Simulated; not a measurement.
# Lattice dynamics of (ZnO)1(MgO)3 [0001] superlattice, started as wurtzite, part 3 of 3

How does (ZnO)1(MgO)3 [0001] superlattice, started as wurtzite vibrate, and is this structure a minimum?

DFT PBEsol, scalar-relativistic, plane waves, PAW.

So far. Step 4 (Relaxing to small forces for the phonons): The largest force component left is 0.56 meV/Å and the pressure is -0.001 GPa, within the tolerances set. The cell now holds 11.85 Å³/atom. Step 5 (Modes at Γ): Before it was imposed, the acoustic sum rule was missed by 5.2e-5 eV/Å² and the charge sum rule by 0.013 e. Small misses are needed for a sound result but don't prove that mesh and cutoff are converged. The lowest optical mode is real, 94.7 cm⁻¹.

The structure was built from a prototype and need not be the compound's stable phase.

**6. Another isotope, element Mg, natural mass 24.305 amu (continued)**

The same force constants with the mass of Mg changed from 24.305 to 25.983 u (phonopy, no LO-TO term). Both lists are sorted by frequency; levels can cross, so a row need not hold one and the same mode. Modes under 3 cm⁻¹ are left out. Isotope shifts, by row:

```
    q  rank  natural mass (cm⁻¹)  changed mass (cm⁻¹)
0 0 0     4                94.68                93.84
0 0 0     5                94.68                93.84
0 0 0     6                122.5                  120
0 0 0     7                122.5                  120
0 0 0     8                  166                162.6
0 0 0     9                  166                162.6
0 0 0    10                203.8                201.9
0 0 0    11                257.4                251.9
0 0 0    12                377.3                370.3
0 0 0    13                393.8                393.8
0 0 0    14                393.8                393.8
0 0 0    15                437.2                429.8
0 0 0    16                511.9                505.7
0 0 0    17                511.9                505.7
0 0 0    18                516.3                509.9
0 0 0    19                516.3                509.9
0 0 0    20                518.7                518.4
0 0 0    21                535.6                528.9
0 0 0    22                535.6                528.9
0 0 0    23                588.5                583.2
0 0 0    24                618.4                611.5
```

A mode of this element alone would shift by -3.28 %. The highest zone-centre frequency without the field goes from 618.4 to 611.5 cm⁻¹ (-1.1 %). The product of the frequency ratios over all optical modes at Γ is 0.768; the product rule, (m/m′)^(3k/2) (M′/M)^(3/2) with k = 3 such atoms and M the mass of the cell, gives 0.768.

**7. Isotope substitution, element O, natural mass 15.999 amu**

The same for O, from 16.00 to 18.00 u.

The same force constants with the mass of O changed from 15.999 to 17.999 u (phonopy, no LO-TO term). Both lists are sorted by frequency; levels can cross, so a row need not hold one and the same mode. Modes under 3 cm⁻¹ are left out. Isotope shifts, by row:

```
    q  rank  natural mass (cm⁻¹)  changed mass (cm⁻¹)
0 0 0     4                94.68                93.24
0 0 0     5                94.68                93.24
0 0 0     6                122.5                119.7
0 0 0     7                122.5                119.7
0 0 0     8                  166                162.3
0 0 0     9                  166                162.3
0 0 0    10                203.8                200.9
0 0 0    11                257.4                251.7
0 0 0    12                377.3                369.4
0 0 0    13                393.8                  375
0 0 0    14                393.8                  375
0 0 0    15                437.2                426.5
0 0 0    16                511.9                489.6
0 0 0    17                511.9                  494
0 0 0    18                516.3                  494
0 0 0    19                516.3                498.4
0 0 0    20                518.7                498.4
0 0 0    21                535.6                517.1
0 0 0    22                535.6                517.1
0 0 0    23                588.5                566.1
0 0 0    24                618.4                595.9
```

A mode of this element alone would shift by -5.72 %. The highest zone-centre frequency without the field goes from 618.4 to 595.9 cm⁻¹ (-3.6 %). The product of the frequency ratios over all optical modes at Γ is 0.523; the product rule, (m/m′)^(3k/2) (M′/M)^(3/2) with k = 4 such atoms and M the mass of the cell, gives 0.523.

**8. Isotope substitution, element Zn, natural mass 65.38 amu**

The same for Zn, from 65.38 to 67.92 u.

The same force constants with the mass of Zn changed from 65.380 to 67.925 u (phonopy, no LO-TO term). Both lists are sorted by frequency; levels can cross, so a row need not hold one and the same mode. Modes under 3 cm⁻¹ are left out. Isotope shifts, by row:

```
    q  rank  natural mass (cm⁻¹)  changed mass (cm⁻¹)
0 0 0     4                94.68                 93.8
0 0 0     5                94.68                 93.8
0 0 0     6                122.5                122.5
0 0 0     7                122.5                122.5
0 0 0     8                  166                165.9
0 0 0     9                  166                165.9
0 0 0    10                203.8                201.9
0 0 0    11                257.4                257.4
0 0 0    12                377.3                376.4
0 0 0    13                393.8                392.7
0 0 0    14                393.8                392.7
0 0 0    15                437.2                437.2
0 0 0    16                511.9                511.9
0 0 0    17                511.9                511.9
0 0 0    18                516.3                516.3
0 0 0    19                516.3                516.3
0 0 0    20                518.7                518.7
0 0 0    21                535.6                535.6
0 0 0    22                535.6                535.6
0 0 0    23                588.5                588.2
0 0 0    24                618.4                618.4
```

A mode of this element alone would shift by -1.89 %. The highest zone-centre frequency without the field goes from 618.4 to 618.4 cm⁻¹ (-0.0 %). The product of the frequency ratios over all optical modes at Γ is 0.962; the product rule, (m/m′)^(3k/2) (M′/M)^(3/2) with k = 1 such atoms and M the mass of the cell, gives 0.962.

**9. What came out**

| Quantity | Value |
| --- | --- |
| space group after relaxation (within 0.01 Å) | P3m1 |
| volume per atom | 11.9 Å³ |
| gap on the k-mesh | 2.15 eV |
| highest optical mode at the zone centre (no LO-TO term) | 618 cm⁻¹ |
| top of the zone-centre spectrum with the field | 674 cm⁻¹ |
| lowest optical zone-centre mode | 94.7 cm⁻¹ |
| mean high-frequency dielectric constant | 3.42 |
| mean static dielectric constant | 6.92 |
| largest Born charge (third of the trace) | -2.00 e |
| imaginary modes at Γ (the only wavevector solved) | none |

The structure is stable against zone-centre distortions, since no mode there is imaginary; runs at other wavevectors are not part of this account. Without the field, the optical modes at Γ span 95 to 618 cm⁻¹. The dispersion is not part of this account. The highest mode in this list at Γ, 618.4 cm⁻¹, has its largest share on O (65 % of the kinetic energy). With the macroscopic field of the longitudinal modes the top of the zone-centre spectrum lies at 674 cm⁻¹, against 618 cm⁻¹ without it. Lattice motion raises the mean dielectric constant from 3.422 to 6.920. The strongest infrared line is at 437 cm⁻¹. Averaged over orientations, the strongest Raman line at 532 nm and 300 K is at 437 cm⁻¹, among the modes without the field; their longitudinal partners can be Raman active too. The tensors are the static, non-resonant ones, while 532 nm light (2.33 eV) lies above the computed gap. The starting cell was built on a prototype and not taken from a measurement, so the phase need not exist. These are harmonic frequencies at zero temperature: anharmonic shifts, linewidths and thermal expansion are left out.

Measured cost of this study's runs, whether or not they are used above (PBEsol, Mg3ZnO4, 8 atoms, cutoff 420 eV), all on 8 threads of Arm Neoverse N1, shared host:

| run | k-mesh | runs | wall time |
| --- | --- | --- | --- |
| SCF | 6×6×2 | 1 | 1.9 s |
| cell relaxation | 9×9×2 | 1 | 11 s |
| cell relaxation | 9×9×4 | 2 | 22 s each |
| SCF | 9×9×4 | 1 | 12 s |
| DFPT phonons and Raman tensors | 9×9×4 | 1 | 14 min |

[Logs are printed without paths, hosts, clocks, repeated set-up lines and the standing remarks that a program may print on its own settings, such as how far it seeks lower states.]

[Hosts, paths, dates, database ids (printed as entryN), source tags and the programs' standing remarks are cut or masked in the printed files.]
